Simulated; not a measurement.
Entries from a set of simulations; values are calculated unless marked as measured.

**2H-VS2 monolayer in a perpendicular field**

The cell holds 3 atoms: 2 S and 1 V. Its edges and angles: a = 3.142 Å, b = 3.142 Å, c = 20.985 Å, α = 90.0°, β = 90.0°, γ = 120.0°. Vacuum lies along c.

```xyz
3
Lattice="3.1422 0.0000 0.0000 -1.5711 2.7212 0.0000 0.0000 0.0000 20.9848" Properties=species:S:1:pos:R:3
S     0.0000    1.8141    9.0000
V     0.0000    0.0000   10.4924
S     0.0000    1.8141   11.9848
```

* method: plane-wave DFT, PBE-D3(BJ), built-in PAW (and 1 further level or step)
* program: unnamed code
* settings of one run: cutoff 420 eV, 18×18×1 k-mesh, smearing width 0.02585 eV, collinear spin, 1 layers, stack 2H-VS2 monolayer, starting moments -0.02 0.74 -0.02 μB
* cost: 4 runs, 2 min in all on 2 threads of Arm Neoverse V2, shared host (the runs of this entry)
* notes: The run is spin-polarised, with a total moment of 0.97 μB a cell (absolute 1.14). The program’s warnings: xc potential rough in thin density.
* gap without field: none
* work function, upper face: 5.93 eV
* equivalent conductor thickness, atoms held: 5.07 Å

The induced dipole equals that of a perfect conductor 5.07 Å thick, while the outer atoms lie 2.98 Å apart. There is no gap over 0.03 eV, with or without the field. For an open d or f shell that can be the fault of a semilocal functional without a Hubbard term.

[Logs are printed without paths, hosts, clocks, repeated set-up lines and the standing remarks that a program may print on its own settings, such as how far it seeks lower states.]

[Hosts, paths, dates, database ids (printed as entryN), source tags and the programs' standing remarks are cut or masked in the printed files.]

[Maps of the electrostatic potential energy from the program leave out the sawtooth potential of an applied field or a dipole correction, so their vacuum need not be flat; planar profiles and work functions include it.]
